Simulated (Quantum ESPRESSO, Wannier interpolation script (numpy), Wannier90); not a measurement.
# 2H VSSe monolayer: anisotropy of the anomalous Hall effect, part 2 of 2

Aim: see how the Hall vector of 2H VSSe monolayer follows the direction of the moments.

Quantum ESPRESSO and Wannier90; PBE, plane waves, spinors with spin–orbit coupling; Wannier interpolation.

So far. Step 3 (Relaxation): Over 6 geometries the lattice constant goes from 3.263 to 3.255 Å and the thickness between the outer atoms from 3.08 to 3.08 Å; the total force ends at 0.012 eV/Å. Step 4 (SCF on spinors, Quantum ESPRESSO): The run ends ferromagnetic, in the typed pattern.

## 8. Berry-phase sums

Level of this step: Wannier interpolation of PBE plane-wave DFT on spinors with spin-orbit coupling, PseudoDojo norm-conserving fully relativistic potentials; rigid bands, intrinsic parts; majority spin along the axis (Wannier interpolation script (numpy)).

The Berry curvature peaks sharply where spin–orbit coupling splits states near the Fermi energy, so the sum is repeated on finer meshes, and a temperature smooths the occupation step.

A script takes Wannier90's subspace and gauge as they are, with no iterations of its own, and reads the exact spin matrices. Pairs of states closer than 0.02 eV are damped in the spin and orbital sums (the key broadening serves the optics alone). Meshes are rounded to multiples of the Wannier mesh, and the results are averaged over the point group, which imposes its zeros and equalities. The cell holds 16.4 Å along the normal, vacuum included. Logs give S/cm of that cell; tables and results give the sheet's conductance, and components with a current or field along the normal have no meaning. The axis is that of the majority spin, which the programs print as a positive magnetization.

Input file berry.in:

```
seed = w
model = wannier90
reduce_mesh = true
fermi_energy = 0.24709
temperature = 100
threads = 4
moments = 0.000 0.000 0.844  0.000 0.000 -0.017  -0.000 0.000 -0.070
meshes = 60 60 1  125 125 1  185 185 1
outer_window = -14.23 22.36
frozen_window = -14.23 3.3
broadening = 0.1
plane = -0.5 -0.5 -0.0  1 0 0  0 1 0
plane_points = 61
filled_bands = 17
```

Run with:

```console
> python berry.py berry.in
```

The program printed:

```text
Wannier interpolation of Berry-phase quantities

 bands 94, functions 28, k-points 25 (5 5 1), neighbours 8
 states in the outer window: 76 to 93; frozen: 23 to 25
 subspace: Omega_I = 26.8622 A^2 [...]; least singular value of the projections 1.98e-01; [...]; share on the trial orbitals 0.9290
 total spread 38.6738 A^2
   n      centre (A)                     spread (A^2)
   1    0.0000    0.0000    7.2438     2.2057
   2    0.0000    0.0000    7.2252     2.2697
   3    0.0000    0.0000    8.2854     0.9468
   4    0.0000    0.0000    8.2873     1.0952
   5    0.0000   -0.0043    8.2803     0.8772
   6    0.0000   -0.0044    8.2759     0.8702
[...]
sums are averaged over 6 operations of the point group (3 with time reversal)
 model ready after 1 s

 anomalous Hall conductivity at the Fermi level (S/cm)
   mesh            T = 0: yz          zx          xy    |  T: yz          zx          xy       seconds   points summed
   60   60    1          0.0         0.0         0.0  |         0.0         0.0         0.0       1.5      3600
  125  125    1          0.0         0.0         0.0  |         0.0         0.0         0.0       1.3      2925
  185  185    1          0.0         0.0         0.0  |         0.0         0.0         0.0       2.7      6175
 mesh 60 60 1: spin Hall z:xy x:yz y:zx       1.2       0.8       0.7; orbital     125.6     -22.6      37.9; Nernst   0.000   0.000   0.001
 mesh 125 125 1: spin Hall z:xy x:yz y:zx       1.2       0.8       0.7; orbital     125.6     -22.6      37.9; Nernst   0.000   0.000   0.001
 mesh 185 185 1: spin Hall z:xy x:yz y:zx       1.2       0.8       0.7; orbital     125.6     -22.6      37.9; Nernst   0.000   0.000   0.000
 largest part removed by the averaging on the shifted mesh 60 60 1 (noise of model and mesh): ahc 0, shc 0, ohc 0

 at the Fermi level, T = 100 K: states below 17.000, density of states 0.018 /eV a cell
[...]
plasma energies xx yy zz (eV):    0.043    0.043    0.000
 spin moment of the model (muB):    0.000    0.000    1.000
 orbital moment about the atoms (muB):   0.0000   0.0000  -0.0092
 spin Hall conductivity ((hbar/e) S/cm); rows current, columns field
   x        -0.5        0.0        0.0
             0.0        0.5        0.8
             0.0       -0.7        0.0
   y         0.0        0.5       -0.8
             0.5        0.0        0.0
             0.7        0.0        0.0
   z         0.0        1.2        0.0
            -1.2        0.0        0.0
             0.0        0.0        0.0
 orbital (atom-centred) Hall conductivity ((hbar/e) S/cm); rows current, columns field
   x        34.6        0.0        0.0
             0.0      -34.6      -22.6
             0.0      -37.9        0.0
   y         0.0      -34.6       22.6
           -34.6        0.0        0.0
            37.9        0.0        0.0
   z         0.0      125.6        0.0
          -125.6        0.0        0.0
             0.0        0.0        0.0
[...]
curvature map on 61 x 61 points: largest |Omega| x y z (A^2)        2.2        2.3       15.1

 hybrid Wannier centres of the lowest 17 bands of the model
   normal  place   least direct gap (eV)   Chern number
   b3      0.0          0.704                  0

 done after 9 s
```

Elapsed: 9.6 s, on 4 threads of Arm Neoverse V1, shared host; peak memory 0.19 GiB; 26 s of CPU time.

The model follows the run's bands within 1.55 eV of the Fermi energy to 10 meV r.m.s. and 40 meV at worst, inside the 50 and 400 meV that were set as limits.

On the meshes from coarse to fine the Hall conductance at 100 K reads 0.000, 0.000 and 0.000 e²/h. The value is small.

On the meshes from coarse to fine the spin Hall component z:xy at 100 K reads 0.005, 0.005 and 0.005 (hbar/e) e²/h. The value is small.

The flow of the hybrid Wannier centres of the lowest 17 bands gives Chern number 0.

T = 100 K, mesh [185, 185, 1]. Anomalous Hall conductivity, xy against shift of the Fermi energy, zero at the neutral filling:

shift of the Fermi energy (eV), anomalous Hall conductivity, xy (e²/h) and a bar from the least value:
```
    -1.50      -0.67 ####
    -1.40      -0.76 ##
    -1.30      -0.56 #######
    -1.20      -0.82 
    -1.10      -0.40 ###########
    -1.00      -0.55 #######
    -0.90       0.25 ############################
    -0.80       0.33 ##############################
    -0.65       0.24 ############################
    -0.55       0.08 ########################
    -0.45       0.07 #######################
    -0.35       0.07 #######################
    -0.25       0.06 #######################
    -0.15       0.00 #####################
    -0.05       0.00 #####################
     0.00       0.00 #####################
     0.05       0.00 #####################
     0.15      -0.03 #####################
     0.25      -0.06 ####################
     0.35      -0.06 ####################
     0.45      -0.05 ####################
     0.55      -0.03 #####################
     0.65      -0.02 #####################
     0.80       0.03 ######################
     0.90       0.05 #######################
     1.00       0.15 #########################
     1.10      -0.10 ###################
     1.20      -0.36 ############
     1.30      -0.08 ###################
     1.40      -0.07 ####################
     1.50      -0.08 ###################
```

T = 100 K, mesh [185, 185, 1]. Spin Hall conductivity, z:xy against shift of the Fermi energy, zero at the neutral filling:

```
shift of the Fermi energy (eV)  spin Hall conductivity, z:xy ((hbar/e) e²/h)
                         -1.50                                         0.338
                         -1.40                                         0.318
                         -1.35                                         0.272
                         -1.25                                          0.39
                         -1.20                                          0.39
                         -1.10                                         0.335
                         -1.00                                         0.486
                         -0.95                                         0.278
                         -0.85                                         0.151
                         -0.75                                         0.176
                         -0.70                                         0.147
                         -0.60                                        -0.007
                         -0.55                                        -0.025
                         -0.45                                        -0.029
                         -0.35                                         -0.03
                         -0.30                                        -0.034
                         -0.20                                         0.003
                         -0.10                                         0.006
                         -0.05                                         0.005
                          0.00                                         0.005
                          0.05                                         0.003
                          0.10                                        -0.002
                          0.20                                        -0.014
                          0.30                                        -0.031
                          0.35                                        -0.022
                          0.45                                        -0.018
                          0.55                                        -0.027
                          0.60                                        -0.025
                          0.70                                         -0.02
                          0.75                                        -0.003
                          0.85                                        -0.003
                          0.95                                         -0.05
                          1.00                                        -0.074
                          1.10                                         0.014
                          1.20                                         0.161
                          1.25                                         0.068
                          1.35                                         0.036
                          1.40                                         0.036
                          1.50                                         0.042
```

## 9. The state with spin–orbit coupling, Quantum ESPRESSO

The moments are set along another axis, and the chain is run anew.

Starting order: parallel moments, majority spin along (1.00, 0.00, 0.00).

Input file scf.in:

```
&control
  calculation = 'scf', prefix = 'w', outdir = './tmp', pseudo_dir = './pseudo'
/
&system
  ibrav = 0, nat = 3, ntyp = 3
  ecutwfc = 73
  occupations = 'smearing', smearing = 'fd', degauss = 0.003675
  nbnd = 49
  noncolin = .true., lspinorb = .true.
  starting_magnetization(1) = 0.231, angle1(1) = 90.0000, angle2(1) = 0.0000
/
&electrons
  conv_thr = 1e-09, mixing_beta = 0.7, mixing_mode = 'plain', electron_maxstep = 100
/
CELL_PARAMETERS angstrom
 3.25493567 0.00000000 0.00000000
 -1.62746784 2.81885698 0.00000000
 0.00000000 0.00000000 16.43000000
ATOMIC_SPECIES
 V 1.0 V.upf
 S 1.0 S.upf
 Se 1.0 Se.upf
ATOMIC_POSITIONS crystal
 V 0.00000000 0.00000000 0.50482090
 S 0.33333333 0.66666667 0.59146592
 Se 0.33333333 0.66666667 0.40371318
K_POINTS automatic
 9 9 1 0 0 0
```

Run with:

```console
> OMP_NUM_THREADS=1 mpirun -n 4 pw.x -nk 4 -in scf.in > scf.out
```

The program printed:

```text
[excerpt: banner, timings and solver notes left out]
[banner, memory and clock lines left out]
     bravais-lattice index     =            0
     lattice parameter (alat)  =       6.1509  a.u.
     unit-cell volume          =    1017.3013 (a.u.)^3
     number of atoms/cell      =            3
     number of atomic types    =            3
     number of electrons       =        35.00
[...]
xc contribution           =     -77.65713884 Ry
     ewald contribution        =     419.46833158 Ry
     total magnetization       =     0.97     0.00     0.00 Bohr mag/cell
     absolute magnetization    =     1.26 Bohr mag/cell
     convergence has been achieved in  13 iterations
     XML data file, charge density, pseudopotentials, collected wavefunctions
                                        0.00s GPU  (     989 calls)
                                        0.00s GPU  (     989 calls)
[key lines of the parts left out:]
!    total energy              =    -412.27553732 Ry
the Fermi energy is     0.2095 ev
```

Wall time 6.7 min (4 MPI ranks).

Read from the output:

```yaml
fermi_energy: 0.2095 eV
magnetization: 0.97, 0, 0 μB
absolute_magnetization: 1.26 μB
```

The run ends ferromagnetic, in the typed pattern.

## 10. Wannier90

Wannier90 is run for this member, with no localisation steps.

Input file w.win:

```
num_wann = 28
num_bands = 94
exclude_bands = 1-18
dis_win_max = 22.36
dis_froz_max = 3.3
dis_num_iter = 100
dis_conv_tol = 1e-7
dis_mix_ratio = 0.8
num_iter = 0
conv_tol = 1e-6
conv_window = 4
num_print_cycles = 50
guiding_centres = true
spinors = true
spn_formatted = true
write_u_matrices = true
begin projections
f=0.000000,0.000000,0.504821:s;d
f=0.333333,0.666667,0.591466:s;p
f=0.333333,0.666667,0.403713:s;p
end projections
begin unit_cell_cart
ang
 3.25493567 0.00000000 0.00000000
 -1.62746784 2.81885698 0.00000000
 0.00000000 0.00000000 16.43000000
end unit_cell_cart
begin atoms_frac
V 0.00000000 0.00000000 0.50482090
S 0.33333333 0.66666667 0.59146592
Se 0.33333333 0.66666667 0.40371318
end atoms_frac
mp_grid = 5 5 1
begin kpoints
 0.0000000000 0.0000000000 0.0000000000
 0.0000000000 0.2000000000 0.0000000000
 0.0000000000 0.4000000000 0.0000000000
 ... (the rest of the uniform mesh)
end kpoints
```

Run with:

```console
> OMP_NUM_THREADS=1 mpirun -n 4 wannier90.x w > wannier90.out
```

The program printed:

```text
[excerpt: banners, tables of k-points and intermediate centres left out]
                                    SYSTEM
                                    ------
                              Lattice Vectors (Ang)
                    a_1     3.254936   0.000000   0.000000
                    a_2    -1.627468   2.818857   0.000000
                    a_3     0.000000   0.000000  16.430000
                   Unit Cell Volume:     150.74851  (Ang^3)
                        Reciprocal-Space Vectors (Ang^-1)
                    b_1     1.930356   1.114492  -0.000000
[...]
 All done: wannier90 exiting
```

Wannier90's subspace iteration was stopped at its cap, which is common practice; the check of the interpolation is the first test of the model.

This step gave:

```
gauge-invariant spread : 26.89 Å²
diagonal spread        : 0.05770 Å²
off-diagonal spread    : 11.76 Å²
total spread           : 38.71 Å²
```

Interpolated by postw90 (geninterp) along a path through the zone, the model misses the run's bands near the Fermi energy by 9.1 meV r.m.s. (28 meV at most).

## 11. Berry-phase sums

The same sums are made on Wannier90's model.

Input file berry.in:

```
seed = w
model = wannier90
reduce_mesh = true
fermi_energy = 0.24665
temperature = 100
threads = 4
moments = 0.844 0.000 -0.000  -0.017 -0.000 -0.000  -0.070 0.000 0.000
meshes = 60 60 1  125 125 1  185 185 1
outer_window = -14.23 22.36
frozen_window = -14.23 3.3
broadening = 0.1
plane = -0.5 -0.5 -0.0  1 0 0  0 1 0
plane_points = 61
filled_bands = 17
```

Run with:

```console
> python berry.py berry.in
```

The program printed:

```text
Wannier interpolation of Berry-phase quantities

 bands 94, functions 28, k-points 25 (5 5 1), neighbours 8
 states in the outer window: 76 to 93; frozen: 23 to 26
 subspace: Omega_I = 26.8947 A^2 [...]; least singular value of the projections 1.98e-01; [...]; share on the trial orbitals 0.9290
 total spread 38.7130 A^2
   n      centre (A)                     spread (A^2)
   1   -0.0021    0.0018    7.2350     2.2384
   2    0.0020    0.0018    7.2350     2.2384
   3    0.0000    0.0001    8.2863     1.0204
   4    0.0000    0.0001    8.2863     1.0204
   5    0.0002   -0.0043    8.2784     0.8725
   6   -0.0002   -0.0043    8.2784     0.8725
[...]
sums are averaged over 2 operations of the point group (0 with time reversal)
 model ready after 1 s

 anomalous Hall conductivity at the Fermi level (S/cm)
   mesh            T = 0: yz          zx          xy    |  T: yz          zx          xy       seconds   points summed
   60   60    1          0.0         0.0         0.0  |         0.0         0.0         0.0       1.4      3600
  125  125    1          0.0         0.0         0.0  |         0.0         0.0         0.0       3.2      8125
  185  185    1          0.0         0.0         0.0  |         0.0         0.0         0.0       6.7     17575
 mesh 60 60 1: spin Hall z:xy x:yz y:zx      -8.1       1.4       0.7; orbital     125.7     -22.1      38.4; Nernst   0.000   0.000   0.000
 mesh 125 125 1: spin Hall z:xy x:yz y:zx      -8.1       1.4       0.7; orbital     125.7     -22.1      38.4; Nernst   0.000   0.000   0.000
 mesh 185 185 1: spin Hall z:xy x:yz y:zx      -8.1       1.4       0.7; orbital     125.7     -22.1      38.4; Nernst   0.000   0.000   0.000
 largest part removed by the averaging on the shifted mesh 60 60 1 (noise of model and mesh): ahc 0, shc 0, ohc 0

 at the Fermi level, T = 100 K: states below 17.000, density of states 0.016 /eV a cell
[...]
plasma energies xx yy zz (eV):    0.041    0.041    0.000
 spin moment of the model (muB):    1.000    0.000    0.000
 orbital moment about the atoms (muB):   0.0039   0.0000   0.0000
 spin Hall conductivity ((hbar/e) S/cm); rows current, columns field
   x        -0.1        0.0        0.0
             0.0        0.1        1.4
             0.0       -1.4        0.0
   y         0.0        0.2       -0.8
             0.7        0.0        0.0
             0.7        0.0        0.0
   z         0.0       -8.1        0.0
             8.2        0.0        0.0
             0.0        0.0        0.0
 orbital (atom-centred) Hall conductivity ((hbar/e) S/cm); rows current, columns field
   x        34.8        0.0        0.0
             0.0      -35.0      -22.1
             0.0      -37.9        0.2
   y         0.0      -34.4       22.7
           -34.7        0.0        0.0
            38.4        0.0        0.0
   z         0.0      125.7       -0.1
          -125.5        0.0        0.0
             0.0        0.0        0.0
[...]
curvature map on 61 x 61 points: largest |Omega| x y z (A^2)        2.2        2.3       13.4

 hybrid Wannier centres of the lowest 17 bands of the model
   normal  place   least direct gap (eV)   Chern number
   b3      0.0          0.746                  0

 done after 15 s
```

It took 15 s on 4 threads; peak memory 0.19 GiB.

The model follows the run's bands within 1.55 eV of the Fermi energy to 9.1 meV r.m.s. and 28 meV at worst, inside the 50 and 400 meV that were set as limits.

The flow of the hybrid Wannier centres of the lowest 17 bands gives Chern number 0.

The magnetic point group allows no Hall current in the plane, so the Hall and Nernst sums vanish at every filling.

## 12. The runs together

```
                          run  Hall conductance, xy (e²/h)  miss along the path near the Fermi energy, r.m.s. (eV)
spin along (0.00, 0.00, 1.00)                            0                                                  0.0103
spin along (1.00, 0.00, 0.00)                            0                                                  0.0091
```

```
                          run  least direct gap of the model (eV)  Chern number
spin along (0.00, 0.00, 1.00)                               0.704             0
spin along (1.00, 0.00, 0.00)                               0.746             0
```

## 13. Summary of results

```
Hall conductance, xy, spin along (0.00, 0.00, 1.00) : 0 e²/h
Hall conductance, xy, spin along (1.00, 0.00, 0.00) : 0 e²/h
```

**Reading.** The sheet's Hall conductance is 0 e²/h with the spin along the normal and 0 e²/h with it in the plane, where the symmetry of this direction forbids it at every filling. The Chern number of the lowest bands stays 0 over the series. The free energy is lowest for spin along (1.00, 0.00, 0.00), by 0.35 meV a cell; on these meshes that difference is a rough guide at best. Only the intrinsic part is computed; wherever there are carriers, scattering adds side-jump and skew parts of either sign. The typed magnetic state was kept; it was not shown to be the lowest, and a real sample may order otherwise.

[Logs and program files are shortened in this print: banners, set-up blocks, solver, clock and traceback lines can be left out without a mark of their own.]

[Logs are printed without paths, hosts, clocks, repeated set-up lines and the standing remarks that a program may print on its own settings, such as how far it seeks lower states.]

[Hosts, paths, dates, database ids (printed as entryN), source tags and the programs' standing remarks are cut or masked in the printed files.]

[Where a cell is said to come from a database of computed structures, the database is the Materials Project.]

[Lattice constants of own cells that a recipe calls measured were typed without a cited source.]

[This study's Quantum ESPRESSO runs used version 7.5.]
